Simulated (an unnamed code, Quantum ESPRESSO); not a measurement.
# Evanescent states of CaTiO3, cubic perovskite type, lattice constant set to 3.968 Å, part 4 of 4

Aim: how fast states decay in the gap of CaTiO3, cubic perovskite type, lattice constant set to 3.968 Å.

Quantum ESPRESSO 7.5; plane-wave DFT, PBE, GBRV ultrasoft pseudopotentials; cross-check by the unnamed code with PAW datasets.

So far. Step 2 (Self-consistent run): The run needed 13 iterations to bring the estimated error under 1e-09 Ry.

## Step 5: The same in the unnamed code

As a check, the same structure is run in the unnamed code.

Level of this step: plane-wave DFT, PBE, unnamed-code PAW (unnamed code).

input.yaml

```yaml
crystal:
  lattice:
    - [3.968, 0.0, 0.0]
    - [0.0, 3.968, 0.0]
    - [0.0, 0.0, 3.968]
  atoms:
    - { symbol: Ca, position: [0.0, 0.0, 0.0] }
    - { symbol: O, position: [0.5, 0.5, 0.0] }
    - { symbol: Ti, position: [0.5, 0.5, 0.5] }
    - { symbol: O, position: [0.5, 0.0, 0.5] }
    - { symbol: O, position: [0.0, 0.5, 0.5] }
kpoints:
  mp_grid: { grid: [6, 6, 6] }
hamiltonian:
  xc: pbe
scf:
  occupations: { method: fixed }
  convergence: { dr2_threshold: 1.0e-09 }
output:
  transmission:
    leads: [[0, 0]]
    kpoints: [[0, 0], [0.5, 0], [0.5, 0.5], [0.25, 0]]
    e_range: [-1.92, 4.48]
    de: 0.16
```

The run is started by

```bash
$ dft run input.yaml --threads 2 --pin off --max-ram 4096MiB --backend cpu --events-out ev --progress --plain --runs-dir out
```

Numbers of over 12 decimals in the logs are rounded to 6 here.

What it wrote:

```text
Engine: dft, aarch64-unknown-linux-gnu
Pseudopotentials: kind: paw
Pseudopotential: Ca, paw, valence charge 10, recommended cutoff 420 eV (normal), Ca.paw
Pseudopotential: O, paw, valence charge 6, recommended cutoff 420 eV (normal), O.paw
Pseudopotential: Ti, paw, valence charge 12, recommended cutoff 420 eV (normal), Ti.paw
Functional definition: PBE
  parameter kappa = 0.804
  parameter beta = 0.066725
  exchange = pbe_x(kappa = kappa, mu = beta*pi^2/3)
  correlation = pbe_c(beta = beta)
Crystal: 5 atoms, lattice volume = 62.476 Å³
Basis set: ecut = 420 eV, 1213 PW (Γ)
Bands: 25, of which v1, the nominal top of the filled ones, is band 20 counted from 1 (19 counted from 0)
Symmetry: 48 space group operations
Space group: Pm-3m (ITA 221), of the structure as read, at distance tolerance 4.0e-5 Å
k-points: 20 of 216
Non-local potential: Ca, projectors of the file, l = 0: 3, l = 1: 2, l = 2: 2
Non-local potential: O, projectors of the file, l = 0: 2, l = 1: 2, l = 2: 1
Non-local potential: Ti, projectors of the file, l = 0: 3, l = 1: 2, l = 2: 3, l = 3: 1
PAW form: soft (Blöchl's): semilocal exchange-correlation on the pseudo side does not see the compensation charge
PAW one-centre angular grid: Ca, 110 points (default); XC on 64 Gauss nodes
PAW one-centre angular grid: O, 110 points (default); XC on 64 Gauss nodes
PAW one-centre angular grid: Ti, 590 points (default); XC on 64 Gauss nodes
Initial density: superposition of atomic densities (neutral atoms: chi_scale 0, normalization atom), corrected by the library's trained network
Initial wavefunctions: pseudopotential atomic-orbital guess
Functional: x = pbe(κ = 0.804, μ = 0.219515), c = pbe(β = 0.066725)
SCF iter   1: F=—  HF=-6026.692430 eV  |F-HF|=—  |Δ(HF+E_count)|=         —  Δρ=2.10e-3  dr2=1.72e-3  ethr=1.77e-3  ⟨swp⟩=4.2  Hψ=2112  notcnv=0  defer=47
preconditioner: auto → Resta (q_TF=auto, 2.533 Å⁻¹)  ε∞=5.0  [insulator: Δε(μ)=1.742 eV  Ē_g=12.875 eV  n_scr=18 (ndim 8)  ℏωp=25.7 eV  f_vac=0.005  ε∞_Penn≈5.0]
SCF iter   2: F=—  HF=-6026.692568 eV  |F-HF|=—  |Δ(HF+E_count)|=   1.37e-4  Δρ=1.27e-3  dr2=6.53e-4  ethr=4.31e-6  ⟨swp⟩=2.4  Hψ=933  notcnv=0  defer=54
SCF iter   3: F=—  HF=-6026.692533 eV  |F-HF|=—  |Δ(HF+E_count)|=   3.42e-5  Δρ=5.77e-4  dr2=4.07e-5  ethr=1.63e-6  ⟨swp⟩=2.0  Hψ=706  notcnv=0  defer=51
SCF iter   4: F=—  HF=-6026.692641 eV  |F-HF|=—  |Δ(HF+E_count)|=   1.08e-4  Δρ=7.11e-5  dr2=2.27e-6  ethr=1.02e-7  ⟨swp⟩=2.0  Hψ=688  notcnv=0  defer=28
SCF iter   5: F=—  HF=-6026.692650 eV  |F-HF|=—  |Δ(HF+E_count)|=   8.69e-6  Δρ=2.23e-5  dr2=2.82e-7  ethr=5.67e-9  ⟨swp⟩=2.2  Hψ=741  notcnv=0  defer=20
SCF iter   6: F=—  HF=-6026.692651 eV  |F-HF|=—  |Δ(HF+E_count)|=   6.45e-7  Δρ=7.92e-6  dr2=4.76e-8  ethr=7.05e-10  ⟨swp⟩=2.0  Hψ=780  notcnv=0  defer=20
SCF iter   7: F=—  HF=-6026.692651 eV  |F-HF|=—  |Δ(HF+E_count)|=   1.18e-9  Δρ=1.80e-6  dr2=2.59e-9  ethr=1.19e-10  ⟨swp⟩=2.0  Hψ=571  notcnv=0  defer=20
SCF iter   8: F=-6026.692651 eV  HF=-6026.692651 eV  |F-HF|=3.82e-11  |Δ(HF+E_count)|=  6.28e-10  Δρ=3.48e-7  dr2=7.71e-11  ethr=2.50e-12  ⟨swp⟩=8.8  Hψ=1883  notcnv=0
SCF 1 converged in 8 iterations: F = -6026.692651 eV  dr2 = 7.71e-11
  greatest PAW one-centre occupation: 0.999 electrons in one spin orbital (limit 2), on the Ti atom at site 2 (counted from 0), in its partial waves of l = 0
transmission: 6 of 24 steps passed
transmission: 12 of 24 steps passed
transmission: 18 of 24 steps passed
transmission: 24 of 24 steps passed
SCF converged after 8 iterations
Free energy (F): -6026.692651 eV
Harris-Foulkes:  -6026.692651 eV  (|F-HF|=3.82e-11)
Internal energy: -6026.692651 eV  (E = F + TS)
E sigma→0 (E₀):  -6026.692651 eV
Fermi energy:    8.282947 eV
--- Per-component energies (eV) ---
  E_band       = -323.322264
  E_kinetic    = 1071.062037
  E_local      = -2565.373797  (includes V_loc(G=0)·N_el)
  E_nonlocal   = 208.464503
  E_hartree    = 938.390700
  E_xc         = -457.714203
  E_vxc        = -577.711539  (∫ρ·V_xc dr)
  E_paw        = -2376.132378  (= ΣΔE_a)
  E_vpaw       = -336.552206  (= ΣTr[D̂ρ^β])
  E_aug_tail   = 0.007475  (compensation charges beyond the density's cutoff)
  E_ewald      = -2845.396988
  E_smearing   = -0.000000  (= −TS)
  E_closure    = 0.000000  (closes the sum)
  Σ components = -6026.692651   (vs F -6026.692651, Δ=0.00e0)
--- Band table (eV; the first three rows and the last of 20) ---
  k-point 0: bands = [... 16 lower, 7.2190, 7.8033, 7.8033, 7.8033, 10.0497, 10.0497, 10.0497, 12.2296, ... 1 higher]
  k-point 1: bands = [... 16 lower, 7.0260, 7.0571, 7.6860, 7.6860, 10.0860, 10.5708, 10.5708, 12.2339, ... 1 higher]
  k-point 2: bands = [... 16 lower, 6.2792, 6.6864, 7.5811, 7.5811, 10.1616, 11.4175, 11.4175, 12.2391, ... 1 higher]
  k-point 19: bands = [... 16 lower, 4.2536, 8.2829, 8.2829, 8.2829, 12.3830, 12.3830, 12.3830, 13.7507, ... 1 higher]
--- Transmission ---
  basis      : 137 plane waves across, 6 finite elements along
  points     : 4, as listed
  energies   : 41 from -1.920000 to 4.480000 eV about the Fermi level, 0.160000 eV apart; the leads are filled to 0.883371 eV, and channels, transmission and decay are at 0.960000 eV
  crystal 0  : Ca1O3Ti1, at the sites [0, 0], period 3.9680 Å: whole cells are its period
    offset         : up to 0.0000 Å between an atom of the period and one for which it stands
    channels       : 0.000000e0 a spin
    conductance    : none, the energies end too early or step too widely for 300 K: set another output.transmission.e_range or a lower de, or, where they end at an eighth of basis.ecutwfc, a higher one
    slowest decay  : 0.2454 /Å at (0.0000, 0.0000)
```

Wall time 94 s (2 threads of Arm Neoverse N1, shared host); peak memory 0.41 GiB.

Read from the output:

* free energy: -6026.6927 eV
* symmetry operations: 48
* slowest decay at the grid energy nearest mid-gap: 0.2454 Å⁻¹
* peak of the smallest κ at the zone centre: 0.2454 Å⁻¹
* peak of the smallest κ at (1/2, 0): 0.2810 Å⁻¹
* peak of the smallest κ at (1/2, 1/2): 0.3332 Å⁻¹
* peak of the smallest κ at (1/4, 0): 0.2731 Å⁻¹
* valence top, on the run's zero: 8.283 eV

K across = (0, 0) in the cell's reciprocal vectors; values within 0.0025 1/Å of each other count once, columns are sorted by size at each energy, a dash where no further value was kept. Table of Im kz of the slowest decaying states by energy, zero at the highest filled level of the SCF mesh:

```
energy (eV)  decay 1 (Å⁻¹)  decay 2 (Å⁻¹)  decay 3 (Å⁻¹)
      -1.92          0.262          0.425           1.05
      -1.76         0.0630          0.446           1.04
      -1.60          0.464           1.03           1.20
      -1.44          0.480           1.01           1.08
      -1.28          0.494          0.899           1.00
      -1.12          0.505          0.755          0.991
      -0.96          0.143          0.176          0.515
      -0.64          0.323          0.352          0.531
      -0.48        0.00862         0.0175          0.364
      -0.32          0.104          0.186          0.396
      -0.16          0.143          0.227          0.421
       0.00          0.170          0.248          0.442
       0.16          0.191          0.261          0.458
       0.32          0.208          0.267          0.471
       0.48          0.221          0.268          0.482
       0.64          0.233          0.264          0.491
       0.80          0.242          0.257          0.497
       0.96          0.245          0.249          0.502
       1.12          0.229          0.255          0.505
       1.44          0.175          0.262          0.508
       1.60          0.129          0.264          0.482
       1.76         0.0262          0.107          0.264
       1.92         0.0584          0.263          0.502
       2.08          0.261          0.436          0.497
       2.24          0.258          0.489          0.555
       2.40          0.253          0.478          0.484
       2.56          0.247          0.466          0.475
       2.72          0.240          0.453          0.466
       2.88          0.230          0.439          0.454
       3.04          0.218          0.423          0.441
       3.20          0.204          0.405          0.426
       3.52         0.0232          0.164          0.365
       3.68          0.134          0.164          0.342
       3.84         0.0874          0.227          0.316
       4.00          0.274          0.286          0.331
       4.16          0.253          0.276          0.312
       4.32          0.214          0.225          0.259
       4.48          0.151          0.165          0.173
```

K across = (0, 0) in the cell's reciprocal vectors. Table of Re kz of states that move upwards by energy, zero at the highest filled level of the SCF mesh:

```csv
energy (eV),channel 1 (Å⁻¹),channel 2 (Å⁻¹),channel 3 (Å⁻¹),channel 4 (Å⁻¹)
-1.92,-0.490,-0.490,-0.433,-
-1.44,-0.400,-0.313,-0.286,-0.286
-0.96,-0.201,-,-,-
-0.48,-,-,-,-
-0.16,-,-,-,-
0.00,-,-,-,-
0.32,-,-,-,-
0.80,-,-,-,-
1.28,-,-,-,-
1.76,-,-,-,-
2.24,0.249,0.249,-,-
2.72,0.393,0.393,-,-
3.04,0.494,0.494,-,-
3.52,-,-,-,-
4.00,0.0644,-,-,-
4.48,0.229,-,-,-
```

K across = (1/2, 0) in the cell's reciprocal vectors; values within 0.0025 1/Å of each other count once, columns are sorted by size at each energy, a dash where no further value was kept. The Im kz of the slowest decaying states by energy, zero at the highest filled level of the SCF mesh:

| energy (eV) | decay 1 (Å⁻¹) | decay 2 (Å⁻¹) | decay 3 (Å⁻¹) |
| --- | --- | --- | --- |
| -1.92 | 0.100 | 0.214 | 0.292 |
| -1.60 | 0.352 | 0.633 | 0.780 |
| -1.28 | 0.508 | 0.693 | 0.864 |
| -0.96 | 0.596 | 0.734 | 0.914 |
| -0.64 | 0.0965 | 0.125 | 0.655 |
| -0.32 | 0.183 | 0.231 | 0.694 |
| -0.16 | 0.208 | 0.258 | 0.704 |
| 0.00 | 0.169 | 0.227 | 0.275 |
| 0.16 | 0.243 | 0.287 | 0.302 |
| 0.48 | 0.266 | 0.296 | 0.539 |
| 0.80 | 0.281 | 0.288 | 0.558 |
| 1.12 | 0.265 | 0.290 | 0.563 |
| 1.44 | 0.220 | 0.295 | 0.560 |
| 1.76 | 0.135 | 0.295 | 0.549 |
| 2.08 | 0.291 | 0.530 | 0.796 |
| 2.40 | 0.282 | 0.503 | 0.787 |
| 2.72 | 0.268 | 0.464 | 0.780 |
| 2.88 | 0.258 | 0.438 | 0.781 |
| 3.20 | 0.231 | 0.362 | 0.879 |
| 3.52 | 0.0179 | 0.118 | 0.189 |
| 3.84 | 0.107 | 0.234 | 0.390 |
| 4.16 | 0.252 | 0.321 | 0.423 |
| 4.48 | 0.345 | 0.383 | 0.424 |

K across = (1/2, 1/2) in the cell's reciprocal vectors; values within 0.0025 1/Å of each other count once, columns are sorted by size at each energy, a dash where no further value was kept. The Im kz of the slowest decaying states by energy, zero at the highest filled level of the SCF mesh:

```
energy (eV)  decay 1 (Å⁻¹)  decay 2 (Å⁻¹)  decay 3 (Å⁻¹)
      -1.92         0.0691          0.708           1.09
      -1.76         0.0201          0.720           1.10
      -1.60          0.112          0.730           1.10
      -1.44          0.154          0.739           1.10
      -1.28          0.184          0.747           1.10
      -1.12          0.208          0.755           1.07
      -0.96          0.228          0.762           1.02
      -0.64          0.260          0.773          0.890
      -0.48          0.272          0.777          0.799
      -0.32          0.283          0.672          0.781
      -0.16          0.293          0.436          0.785
       0.00         0.0162         0.0498          0.301
       0.16          0.189          0.308          0.555
       0.32          0.265          0.314          0.692
       0.48          0.319          0.322          0.771
       0.64          0.324          0.370          0.795
       0.80          0.327          0.412          0.796
       0.96          0.330          0.450          0.796
       1.12          0.332          0.485          0.796
       1.44          0.333          0.547          0.795
       1.60          0.333          0.575          0.794
       1.76          0.332          0.600          0.793
       1.92          0.330          0.624          0.791
       2.08          0.328          0.645          0.789
       2.24          0.325          0.662          0.787
       2.40          0.321          0.676          0.784
       2.56          0.317          0.687          0.782
       2.72          0.311          0.694          0.779
       2.88          0.305          0.698          0.773
       3.04          0.298          0.605          0.699
       3.20          0.289          0.471          0.698
       3.52          0.269          0.588          0.689
       3.68          0.257          0.481          0.683
       3.84          0.243          0.284          0.675
       4.00          0.226          0.667          0.757
       4.16          0.123          0.207          0.262
       4.32          0.184          0.213          0.445
       4.48          0.156          0.254          0.525
```

K across = (1/4, 0) in the cell's reciprocal vectors; values within 0.0025 1/Å of each other count once, columns are sorted by size at each energy, a dash where no further value was kept. Im kz of the slowest decaying states against energy, zero at the highest filled level of the SCF mesh:

```
energy (eV)  decay 1 (Å⁻¹)  decay 2 (Å⁻¹)  decay 3 (Å⁻¹)
      -1.92          0.326          0.806          0.892
      -1.76         0.0200          0.270          0.698
      -1.44         0.0165          0.320          0.395
      -1.28          0.505          0.603          0.652
      -0.96          0.553          0.639          0.703
      -0.80          0.474          0.681          0.733
      -0.64         0.0414         0.0575          0.299
      -0.32          0.164          0.214          0.365
      -0.16          0.192          0.243          0.399
       0.00          0.213          0.262          0.422
       0.32          0.245          0.281          0.450
       0.48          0.256          0.283          0.458
       0.80          0.273          0.465          0.798
       0.96          0.263          0.279          0.464
       1.12          0.248          0.284          0.462
       1.44          0.199          0.290          0.450
       1.60          0.160          0.292          0.441
       1.76         0.0953          0.293          0.429
       2.08          0.292          0.394          0.741
       2.24          0.292          0.369          0.731
       2.56          0.276          0.317          0.670
       2.72          0.105          0.179          0.189
       2.88          0.231          0.398          0.458
       3.20          0.217          0.420          0.647
       3.36          0.202          0.423          0.628
       3.52         0.0259          0.180          0.420
       3.84          0.102          0.206          0.232
       4.00          0.259          0.279          0.391
       4.32          0.329          0.350          0.473
       4.48          0.319          0.351          0.379
```

## Step 6: The arithmetic

T falls as exp(−2κd). With κ = 0.244 1/Å, 10 Å of barrier pass exp(−2 × 0.244 × 10) = 0.0077 of that channel, interfaces aside.

## Step 7: What came out

```
gap on the SCF mesh                                                  : 1.77 eV
smallest κ at mid-gap among the four k points, at the zone centre    : 0.244 Å⁻¹
peak of the smallest κ in the stop band at the zone centre           : 0.245 Å⁻¹
peak of the smallest κ in the stop band at (1/2, 0)                  : 0.282 Å⁻¹
peak of the smallest κ in the stop band at (1/2, 1/2)                : 0.334 Å⁻¹
peak of the smallest κ in the stop band at (1/4, 0)                  : 0.274 Å⁻¹
energy of the peak at the zone centre, over the highest filled level : 0.96 eV
peak at the zone centre by unnamed                                   : 0.245 Å⁻¹
```

What this shows: With a gap of 1.77 eV on the mesh, the smallest κ at mid-gap among the four k points, at the zone centre is 0.244 Å⁻¹ (PBE, GBRV ultrasoft). For a barrier with the Fermi level at mid-gap the slowest state found, at the zone centre, loses a factor of ten in probability every 4.7 Å or so. Stop bands away from the zone centre are mostly wider than the gap, so their peaks can lie above the conduction bottom. At the zone centre pwcond's peak is 0.245 and the unnamed code's 0.245 1/Å, 0 % apart. A semilocal gap is too small, often by a third to a half and by more in narrow-gap crystals, so real barriers decay faster.

[Logs are printed without paths, hosts, clocks, repeated set-up lines and the standing remarks that a program may print on its own settings, such as how far it seeks lower states.]

[Hosts, paths, dates, database ids (printed as entryN), source tags and the programs' standing remarks are cut or masked in the printed files.]

[Maps of the electrostatic potential energy from the unnamed code leave out the sawtooth potential of an applied field or a dipole correction, so their vacuum need not be flat; planar profiles and work functions include it.]
